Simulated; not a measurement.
**The 2H-CrOS monolayer under a gate**

Wanted: Fermi level and gate voltage of the 2H-CrOS monolayer as it is charged.

Main program and level: unnamed code; plane-wave DFT, PBEsol-D3(BJ), built-in PAW, in the first sound run; inputs show where later runs differ.

### Step 1. Starting point

The cell holds 3 atoms: 1 S, 1 Cr and 1 O. Its edges and angles: a = 2.842 Å, b = 2.842 Å, c = 36.360 Å, α = 90.0°, β = 90.0°, γ = 120.0°. Vacuum lies along c.

### Step 2. Relaxation

The starting cell is a guess, so the in-plane lattice and the atoms are relaxed first, with the slab cut off from its images along the normal.

The input, input.yaml:

```yaml
crystal:
  lattice:
    - [2.841782, 0.0, 0.0]
    - [-1.420891, 2.461055404, 0.0]
    - [0.0, 0.0, 36.3599455673]
  atoms:
    - { symbol: S, position: [0.3333333333, 0.6666666667, 0.4634220359] }
    - { symbol: Cr, position: [0.0, 0.0, 0.5085729816] }
    - { symbol: O, position: [0.3333333333, 0.6666666667, 0.5365779641] }
  periodic: [true, true, false]
kpoints:
  mp_grid: { grid: [12, 12, 1] }
hamiltonian:
  xc: pbesol
  dispersion: d3bj
scf:
  occupations: { method: fermi_dirac, width: 0.05 }
  convergence: { dr2_threshold: 1.0e-09 }
relax:
  f_tol: 0.004
  max_steps: 90
  cell: {}
output:
  write_potential: true
  write_density: true
  volumetric_format: npy
```

On the command line:

```console
> dft run input.yaml --threads 4 --pin off --max-ram 6144MiB --backend cpu --events-out ev --progress --plain --runs-dir out
```

Numbers of over 12 decimals in the logs are rounded to 6 here.

What it wrote:

```text
Warning: relax.cell: scf.convergence.dr2_threshold = 1e-9 eV is looser than the 1.87179196188e-10 eV advised for a relaxation that steers and ends on the stress (1e-10 eV for each atom of the cell: 3, times the square of relax.cell.stress_2d_tol = 0.05 N/m over 12.7 Å (the atoms' height at the walk's start and 5 Å past either face), 3.949e-2 GPa, over a crystal's default 0.05). What an SCF threshold leaves in a stress goes as its square root, and in the free energy as the threshold itself, and one threshold admits the most on a small cell: [figures from the program's tests cut] Set scf.convergence.dr2_threshold to 1.87179196188e-10 eV or tighter. [rest of the remark cut]
Engine: dft, aarch64-unknown-linux-gnu
Pseudopotentials: kind: paw
Pseudopotential: S, paw, valence charge 6, recommended cutoff 420 eV (normal), S.paw
Pseudopotential: Cr, paw, valence charge 14, recommended cutoff 420 eV (normal), Cr.paw
Pseudopotential: O, paw, valence charge 6, recommended cutoff 420 eV (normal), O.paw
Functional definition: PBEsol
  exchange = pbesol_x
  correlation = pbesol_c
Crystal: 3 atoms, lattice volume = 254.294 Å³
Basis set: ecut = 420 eV, 5017 PW (Γ), exchange–correlation on 40×40×500 points (8 copies of the dense FFT grid, shifted against one another)
Bands: 17, of which v1, the nominal top of the filled ones, is band 13 counted from 1 (12 counted from 0)
Symmetry: 6 space group operations
Space group: P3m1 (ITA 156), of the structure as read, at distance tolerance 6.3e-5 Å
k-points: 19 of 144 (time reversal used)
Non-local potential: S, projectors of the file, l = 0: 2, l = 1: 2, l = 2: 2
Non-local potential: Cr, projectors of the file, l = 0: 3, l = 1: 2, l = 2: 3, l = 3: 1
Non-local potential: O, projectors of the file, l = 0: 2, l = 1: 2, l = 2: 1
PAW form: soft (Blöchl's): semilocal exchange-correlation on the pseudo side does not see the compensation charge
PAW frozen core: S, regenerated for the run's functional, and the local potential with it (the file was generated under x = pbe(κ = 0.804, μ = 0.219515), c = pbe(β = 0.066725))
PAW frozen core: Cr, regenerated for the run's functional, and the local potential with it (the file was generated under x = pbe(κ = 0.804, μ = 0.219515), c = pbe(β = 0.066725))
PAW frozen core: O, regenerated for the run's functional, and the local potential with it (the file was generated under x = pbe(κ = 0.804, μ = 0.219515), c = pbe(β = 0.066725))
PAW one-centre angular grid: S, 110 points (default); XC on 64 Gauss nodes
PAW one-centre angular grid: Cr, 590 points (default); XC on 64 Gauss nodes
PAW one-centre angular grid: O, 110 points (default); XC on 64 Gauss nodes
Initial density: superposition of atomic densities (neutral atoms: chi_scale 0, normalization atom), corrected by the library's trained network
Initial wavefunctions: pseudopotential atomic-orbital guess
Functional: x = pbesol(κ = 0.804, μ = 0.123457), c = pbesol(β = 0.046)
SCF iter   1: F=—  HF=-4796.277089 eV  |F-HF|=—  |Δ(HF+E_count)|=         —  Δρ=8.66e-3  dr2=3.00e-1  ethr=1.77e-3  ⟨swp⟩=15.7  Hψ=3233  notcnv=0
preconditioner: auto → LDOS  [metal: Δε(μ)=0.087 eV  Ē_g=8.148 eV  σ=0.050 eV  W_gap=0.37  n_scr=20 (ndim 8)  ℏωp=9.9 eV  f_vac=0.827  D(μ)=1.17/eV (n_scr^D=10)  β→1.0]
SCF iter   2: F=—  HF=-4796.342045 eV  |F-HF|=—  |Δ(HF+E_count)|=   6.50e-2  Δρ=1.37e-2  dr2=1.34e0  ethr=1.15e-3  ⟨swp⟩=3.7  Hψ=880  notcnv=0  recentre
SCF iter   3: F=—  HF=-4796.255912 eV  |F-HF|=—  |Δ(HF+E_count)|=   8.61e-2  Δρ=5.90e-3  dr2=2.53e-1  ethr=1.15e-3  ⟨swp⟩=3.6  Hψ=746  notcnv=0
SCF iter   4: F=—  HF=-4796.239898 eV  |F-HF|=—  |Δ(HF+E_count)|=   1.60e-2  Δρ=9.23e-4  dr2=9.80e-4  ethr=9.75e-4  ⟨swp⟩=2.3  Hψ=585  notcnv=0
SCF iter   5: F=—  HF=-4796.241251 eV  |F-HF|=—  |Δ(HF+E_count)|=   1.35e-3  Δρ=6.11e-4  dr2=8.69e-4  ethr=3.77e-6  ⟨swp⟩=3.5  Hψ=861  notcnv=0
SCF iter   6: F=—  HF=-4796.241112 eV  |F-HF|=—  |Δ(HF+E_count)|=   1.39e-4  Δρ=2.02e-4  dr2=1.01e-4  ethr=3.34e-6  ⟨swp⟩=3.0  Hψ=555  notcnv=0
SCF iter   7: F=—  HF=-4796.241195 eV  |F-HF|=—  |Δ(HF+E_count)|=   8.30e-5  Δρ=3.16e-4  dr2=3.12e-4  ethr=3.87e-7  ⟨swp⟩=2.8  Hψ=674  notcnv=0  recentre
SCF iter   8: F=—  HF=-4796.241138 eV  |F-HF|=—  |Δ(HF+E_count)|=   5.71e-5  Δρ=3.14e-5  dr2=1.31e-6  ethr=3.87e-7  ⟨swp⟩=3.1  Hψ=687  notcnv=0
SCF iter   9: F=—  HF=-4796.241145 eV  |F-HF|=—  |Δ(HF+E_count)|=   6.54e-6  Δρ=1.38e-5  dr2=2.88e-7  ethr=5.03e-9  ⟨swp⟩=3.6  Hψ=774  notcnv=0
SCF iter  10: F=—  HF=-4796.241147 eV  |F-HF|=—  |Δ(HF+E_count)|=   1.67e-6  Δρ=6.98e-6  dr2=4.37e-8  ethr=1.11e-9  ⟨swp⟩=2.8  Hψ=653  notcnv=0
SCF iter  11: F=—  HF=-4796.241147 eV  |F-HF|=—  |Δ(HF+E_count)|=   1.36e-7  Δρ=1.77e-6  dr2=3.81e-9  ethr=1.68e-10  ⟨swp⟩=3.2  Hψ=720  notcnv=0
SCF iter  12: F=-4796.241147 eV  HF=-4796.241147 eV  |F-HF|=9.41e-9  |Δ(HF+E_count)|=   1.03e-8  Δρ=2.91e-7  dr2=3.42e-10  ethr=3.85e-12  ⟨swp⟩=12.8  Hψ=2718  notcnv=0
SCF 1 converged in 12 iterations: F = -4796.241147 eV  dr2 = 3.42e-10
  greatest PAW one-centre occupation: 1.000 electrons in one spin orbital (limit 2), on the Cr atom at site 1 (counted from 0), in its partial waves of l = 0
relax step   1: F+E_penalty+E_count = -4796.24114673 eV  Δ(F+E_penalty+E_count) = +0.000e0 eV  max|allowed force component| = 1.457e0 eV/Å  Δτ_max = 0.0000 Å  P = -5.662 N/m  Ω = 254.294 Å³  fix = [c, alpha, beta]  reactions: c -0.000 N/m  (12 SCF iters, accepted)
Crystal: 3 atoms, lattice volume = 247.172 Å³
Basis set: ecut = 420 eV, 4861 PW (Γ), exchange–correlation on 40×40×500 points (8 copies of the dense FFT grid, shifted against one another)
Initial density: handed on by an earlier stage of this run
Initial wavefunctions: those handed on with the density
iter 1 solved again at ethr=1.10e-4 eV; its pass at ethr=3.10e-3 eV (dr2=2.86e-2 eV) is discarded
SCF iter   1: F=—  HF=-4796.356174 eV  |F-HF|=—  |Δ(HF+E_count)|=         —  Δρ=2.91e-3  dr2=2.89e-2  ethr=1.10e-4  ⟨swp⟩=3.2  Hψ=3312  notcnv=0
preconditioner: auto → LDOS  [insulator: Δε(μ)=0.193 eV  Ē_g=8.428 eV  σ=0.050 eV  W_gap=0.73  n_scr=20 (ndim 8)  ℏωp=10.0 eV  f_vac=0.829  D(μ)=0.17/eV (n_scr^D=4)  ε∞_Penn≈2.4  β→1.0]
SCF iter   2: F=—  HF=-4796.368570 eV  |F-HF|=—  |Δ(HF+E_count)|=   1.24e-2  Δρ=6.07e-3  dr2=1.51e-1  ethr=1.10e-4  ⟨swp⟩=2.6  Hψ=668  notcnv=0  recentre
SCF iter   3: F=—  HF=-4796.351946 eV  |F-HF|=—  |Δ(HF+E_count)|=   1.66e-2  Δρ=1.22e-3  dr2=4.87e-3  ethr=1.10e-4  ⟨swp⟩=4.0  Hψ=958  notcnv=0
SCF iter   4: F=—  HF=-4796.351419 eV  |F-HF|=—  |Δ(HF+E_count)|=   5.28e-4  Δρ=1.89e-4  dr2=2.21e-4  ethr=1.87e-5  ⟨swp⟩=2.5  Hψ=477  notcnv=0
[...]
SCF iter   8: F=—  HF=-4796.374209 eV  |F-HF|=—  |Δ(HF+E_count)|=   4.12e-5  Δρ=9.10e-6  dr2=3.89e-7  ethr=9.89e-9  ⟨swp⟩=2.8  Hψ=604  notcnv=0
SCF iter   9: F=—  HF=-4796.374209 eV  |F-HF|=—  |Δ(HF+E_count)|=   2.13e-8  Δρ=1.54e-6  dr2=6.82e-9  ethr=1.50e-9  ⟨swp⟩=3.3  Hψ=654  notcnv=0
SCF iter  10: F=-4796.374209 eV  HF=-4796.374209 eV  |F-HF|=1.38e-9  |Δ(HF+E_count)|=   5.36e-9  Δρ=3.83e-7  dr2=4.15e-10  ethr=3.85e-12  ⟨swp⟩=11.4  Hψ=3170  notcnv=0
SCF 3 converged in 10 iterations: F = -4796.374209 eV  dr2 = 4.15e-10
relax step   3: F+E_penalty+E_count = -4796.37420854 eV  Δ(F+E_penalty+E_count) = -2.277e-2 eV  max|allowed force component| = 3.086e-1 eV/Å  Δτ_max = 0.0246 Å  P = +0.778 N/m  Ω = 241.357 Å³  energy of the carried Pulay correction = +4.709e-3 eV  fix = [c, alpha, beta]  reactions: c +0.000 N/m  (10 SCF iters, accepted)
[...]
relax step   4: F+E_penalty+E_count = -4796.37601658 eV  Δ(F+E_penalty+E_count) = -1.808e-3 eV  max|allowed force component| = 1.580e-2 eV/Å  Δτ_max = 0.0067 Å  P = -0.114 N/m  Ω = 242.988 Å³  energy of the carried Pulay correction = +4.102e-3 eV  fix = [c, alpha, beta]  reactions: c -0.000 N/m  (9 SCF iters, accepted)
[...]
relax step   5: F+E_penalty+E_count = -4796.37611363 eV  Δ(F+E_penalty+E_count) = -9.706e-5 eV  max|allowed force component| = 4.036e-3 eV/Å  Δτ_max = 0.0004 Å  P = -0.013 N/m  Ω = 242.793 Å³  energy of the carried Pulay correction = +4.174e-3 eV  fix = [c, alpha, beta]  reactions: c -0.000 N/m  (8 SCF iters, accepted)
[...]
relax step   6: F+E_penalty+E_count = -4796.37612381 eV  Δ(F+E_penalty+E_count) = -1.018e-5 eV  max|allowed force component| = 3.918e-4 eV/Å  Δτ_max = 0.0001 Å  P = -0.002 N/m  Ω = 242.768 Å³  energy of the carried Pulay correction = +4.183e-3 eV  fix = [c, alpha, beta]  reactions: c -0.000 N/m  (6 SCF iters, accepted)
[...]
relax step   7: F+E_penalty+E_count = -4796.37298979 eV  Δ(F+E_penalty+E_count) = +3.134e-3 eV  max|allowed force component| = 9.335e-4 eV/Å  Δτ_max = 0.0000 Å  P = -0.099 N/m  Ω = 242.768 Å³  fix = [c, alpha, beta]  reactions: c -0.000 N/m  stress off target by 9.90e-2 N/m on what of the cell is left free  SCF on the basis re-selected at this cell (its energy is not comparable with the rows above)  (7 SCF iters)
[...]
relax step   8: F+E_penalty+E_count = -4796.37308670 eV  Δ(F+E_penalty+E_count) = -9.691e-5 eV  max|allowed force component| = 1.135e-4 eV/Å  Δτ_max = 0.0004 Å  P = -0.003 N/m  Ω = 242.558 Å³  energy of the carried Pulay correction = +7.849e-5 eV  fix = [c, alpha, beta]  reactions: c -0.000 N/m  (7 SCF iters, accepted)
iter 1 solved again at ethr=1.02e-7 eV; its pass at ethr=3.10e-3 eV (dr2=2.64e-5 eV) is discarded
SCF iter   1: F=—  HF=-4796.373060 eV  |F-HF|=—  |Δ(HF+E_count)|=         —  Δρ=2.11e-6  dr2=5.03e-9  ethr=1.02e-7  ⟨swp⟩=6.7  Hψ=5018  notcnv=0
eigensolver tolerance schedule: the retry pair's looser diagonalisation over-reported the residual by 5252.68 of it (diagonalisation noise at 0.21 of the residual, at the tolerance the schedule requests for it); recorded, not acted on — ethr = c·dr2/N_el stays at c = 1.0e-1
preconditioner: auto → LDOS  [insulator: Δε(μ)=0.335 eV  Ē_g=8.545 eV  σ=0.050 eV  W_gap=0.93  n_scr=20 (ndim 8)  ℏωp=10.1 eV  f_vac=0.830  D(μ)=0.05/eV (n_scr^D=2)  ε∞_Penn≈2.4  β→1.0]
SCF iter   2: F=—  HF=-4796.373035 eV  |F-HF|=—  |Δ(HF+E_count)|=   2.47e-5  Δρ=3.53e-6  dr2=2.68e-8  ethr=1.93e-11  ⟨swp⟩=6.0  Hψ=1310  notcnv=0
SCF iter   3: F=—  HF=-4796.373035 eV  |F-HF|=—  |Δ(HF+E_count)|=   2.34e-9  Δρ=9.93e-7  dr2=4.61e-9  ethr=1.93e-11  ⟨swp⟩=3.3  Hψ=700  notcnv=0
SCF iter   4: F=—  HF=-4796.373035 eV  |F-HF|=—  |Δ(HF+E_count)|=  7.58e-10  Δρ=6.15e-7  dr2=1.05e-9  ethr=3.85e-12  ⟨swp⟩=14.5  Hψ=3103  notcnv=0
SCF iter   5: F=-4796.373035 eV  HF=-4796.373035 eV  |F-HF|=1.13e-10  |Δ(HF+E_count)|=  5.43e-10  Δρ=3.03e-7  dr2=7.15e-10  ethr=3.85e-12  ⟨swp⟩=11.0  Hψ=2189  notcnv=0
SCF 9 converged in 5 iterations: F = -4796.373035 eV  dr2 = 7.15e-10
relax step   9: F+E_penalty+E_count = -4796.37303534 eV  Δ(F+E_penalty+E_count) = +5.136e-5 eV  max|allowed force component| = 1.303e-4 eV/Å  Δτ_max = 0.0000 Å  P = -0.005 N/m  Ω = 242.558 Å³  fix = [c, alpha, beta]  reactions: c -0.000 N/m  stress off target by 4.90e-3 N/m on what of the cell is left free  SCF on the basis re-selected at this cell (its energy is not comparable with the rows above)  (5 SCF iters)
basis re-selected at this cell: Δ(F+E_penalty+E_count) = +5.136e-5 eV, ΔP = -0.001 N/m vs the last step (what re-selecting the basis moved, of the pressure what is left beyond the Pulay correction that the steps carried, after the strain that the cell walked since its last selection, with what the two solves' SCF thresholds leave and, on support functions, any second-order correction that the steps lacked; it is no m [...]
WARN: The output density's exchange-correlation potential varies sharply where the density is thin. Do not read a vacuum level from v_tot or v_xc, or from such a field of the output density. On a cell that repeats whose density bears no net charge and no dipole along the vacuum's axis use v_es (v_loc + v_h of the components); under efield.dipole_correction with no amplitude use v_es + v_field, which holds any externa [...]
SCF converged after 5 iterations
Free energy (F): -4796.373035 eV
Harris-Foulkes:  -4796.373035 eV  (|F-HF|=1.13e-10)
Internal energy: -4796.372408 eV  (E = F + TS)
E sigma→0 (E₀):  -4796.372722 eV
Entropy (-TS):   -0.000627 eV (-0.209 meV/atom)
Fermi energy:    -5.678284 eV
--- Per-component energies (eV) ---
  E_band       = -681.801161
  E_kinetic    = 626.618421
  E_local      = -74687.453299  (includes V_loc(G=0)·N_el)
  E_nonlocal   = 155.844546
  E_hartree    = 36930.110810
  E_xc         = -309.044754
  E_vxc        = -360.341968  (∫ρ·V_xc dr)
  E_paw        = -1901.846617  (= ΣΔE_a)
  E_vpaw       = -276.692758  (= ΣTr[D̂ρ^β])
  E_aug_tail   = 0.002815  (compensation charges beyond the density's cutoff)
  E_ewald      = 34389.582575
  E_disp       = -0.444141  (pairwise vdW)
  E_core_change = 0.257237  (= ΣΔE_core)
  E_smearing   = -0.000627  (= −TS)
  E_closure    = 0.000000  (closes the sum)
  Σ components = -4796.373035   (vs F -4796.373035, Δ=0.00e0)
--- Forces (eV/Å), atoms counted from 1 ---
  atom   1  S      0.00000000     0.00000000     0.00008183
  atom   2  Cr     0.00000000     0.00000000     0.00004801
  atom   3  O      0.00000000    -0.00000000    -0.00013047
  max |Σ_I F_I| component: 6.31e-7 eV/Å
--- 2D stress c σ (N/m, compression-positive) ---
       -0.004899       0.000000       0.000000
        0.000000      -0.004899      -0.000000
        0.000000      -0.000000      -0.000000
  P = ½ c Tr σ = -0.0049 N/m
--- Band table (eV; the first three rows and the last of 19) ---
  k-point 0: bands = [... 9 lower, -9.5397, -7.6014, -7.6014, -5.8314, -4.1798, -4.1798, -2.8679, -2.8679]
  k-point 1: bands = [... 9 lower, -9.4062, -7.8279, -7.7040, -5.9294, -4.2311, -4.1349, -3.3710, -2.9743]
  k-point 2: bands = [... 9 lower, -9.3074, -8.4629, -7.9054, -6.2747, -4.4542, -4.1598, -4.0053, -3.1067]
  k-point 18: bands = [... 9 lower, -10.6333, -10.0902, -8.6210, -6.8986, -5.4964, -4.2770, -3.8622, -2.9480]
  the weakly bound empty levels are not read free of the cell's end (no_gap_told)
--- Relaxed structure (7 steps of the walk, 7 accepted, 2 SCFs on fresh bases) ---
  F+E_penalty+E_count = -4796.37303534 eV   max|allowed force component| = 1.303e-4 eV/Å   (the final SCF, on the basis selected at the relaxed cell)
  cell:  # Å, volume = 242.5578 Å³
    - [2.775433, 0, 0]
    - [-1.387716, 2.403595, 0]
    - [0, 0, 36.3599455673]
  atoms:
    - { symbol: S, position: [0.333333, 0.666667, 0.464625] }
    - { symbol: Cr, position: [-1.4847714526772705e-18, -3.767263919791303e-17, 0.507356] }
    - { symbol: O, position: [0.333333, 0.666667, 0.536592] }
```

The job ended after 29 s (4 threads of Arm Neoverse V1, shared host; peak memory 0.54 GiB; 1.8 min of CPU time).

This run has no spin polarisation, although Cr can carry a moment.

The steps of the relaxation:

| step | energy less that of the first step (eV) | largest force component (eV/Å) | volume (Å³) |
| --- | --- | --- | --- |
| 1 | 0.0000 | 1.4567 | 254.29 |
| 2 | -0.1103 | 0.7375 | 247.17 |
| 3 | -0.1331 | 0.3086 | 241.36 |
| 4 | -0.1349 | 0.0158 | 242.99 |
| 5 | -0.1350 | 0.0040 | 242.79 |
| 6 | -0.1350 | 0.0004 | 242.77 |
| 7* | -0.1318 | 0.0009 | 242.77 |
| 8 | -0.1319 | 0.0001 | 242.56 |
| 9* | -0.1319 | 0.0001 | 242.56 |

Relaxation steps marked * repeat the geometry before them on a plane-wave basis chosen anew for their cell, so energy and pressure can jump there.

The run keeps the 6 symmetry operations that it works with, so distortions that break them were not tested.

| cell as run | before | after | change |
| --- | --- | --- | --- |
| a (Å) | 2.842 | 2.775 | -2.3 % |
| b (Å) | 2.842 | 2.775 | -2.3 % |

The atoms that moved most (Å, along periodic axes as changes of fractional coordinates times the final cell, across vacuum about the mean position):

| atom | dx | dy | dz | length |
| --- | --- | --- | --- | --- |
| Cr2 | 0.000 | 0.000 | -0.044 | 0.044 |
| S1 | 0.000 | 0.000 | 0.044 | 0.044 |

Final coordinates:

```cif
data_structure
_symmetry_space_group_name_H-M 'P 1'
_symmetry_Int_Tables_number 1
_cell_length_a 2.7754
_cell_length_b 2.7754
_cell_length_c 36.3599
_cell_angle_alpha 90.000
_cell_angle_beta 90.000
_cell_angle_gamma 120.000
_cell_volume 242.56
loop_
_atom_site_label
_atom_site_type_symbol
_atom_site_fract_x
_atom_site_fract_y
_atom_site_fract_z
_atom_site_occupancy
S1 S 0.33333 0.66667 0.46462 1
Cr2 Cr 0.00000 0.00000 0.50736 1
O3 O 0.33333 0.66667 0.53659 1
```

Numbers from this step:

| Property | Result |
| --- | --- |
| energy at zero smearing | -4796.3727 eV |

The lattice constant a goes from 2.842 to 2.775 Å.

[end of part 1 of 3]

[Logs are printed without paths, hosts, clocks, repeated set-up lines and the standing remarks that a program may print on its own settings, such as how far it seeks lower states.]

[Hosts, paths, dates, database ids (printed as entryN), source tags and the programs' standing remarks are cut or masked in the printed files.]

[Maps of the electrostatic potential energy from the program leave out the sawtooth potential of an applied field or a dipole correction, so their vacuum need not be flat; planar profiles and work functions include it.]
